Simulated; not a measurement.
Computed results, one entry a study.

**Pd(100) / 5.0 Å / 1 layer Ag(100) / 4.5 Å / Pd(100): current against voltage**

The cell holds 27 atoms: 26 Pd and 1 Ag. Cell: a = 2.751 Å, b = 2.751 Å, c = 70.178 Å, α = 90.0°, β = 90.0°, γ = 90.0°. It derives from Pd and Ag. Regions: left lead, 13 atoms (13 Pd); right lead, 13 atoms (13 Pd); film, 1 atom (1 Ag). Vacuum lies along c.

* method: plane-wave DFT, PBE, PAW files; density and current solved under bias between two reservoirs (Landauer), atoms on ideal sites; PAW set soft_1
* program: unnamed code
* settings of one run: cutoff 420 eV, 7×7×1 k-mesh, Fermi-Dirac occupations, smearing width 0.1 eV, lead face Pd(100), film Ag(100), film layers 1, gap left 5 Å, gap right 4.5 Å, PAW set soft 1
* cost: 2 runs, 31 min in all on 4 threads of Arm Neoverse V1, shared host (the runs of this entry)
* notes: The program’s warnings: xc potential rough in thin density. On every other k-point the current with the probe differs by up to 4.7 % (at 0.5 V), a sign, though no proof, that the mesh serves.
* conductance at 0 V, with the probe: 1.3e13 S/m²
* current density at 0.5 V, with the probe: 7.38e12 A/m²
* voltage drop at 0.5 V, with the probe: 0.498 V

With the voltage probe the junction passes 7.4e12 A/m² at 0.5 V and has a conductance of 1.3e13 S/m² at 0 V. With 0.013 G0 per surface cell the junction is in the tunnelling regime.

[Hosts, paths, dates, database ids (printed as entryN), source tags and the programs' standing remarks are cut or masked in the printed files.]
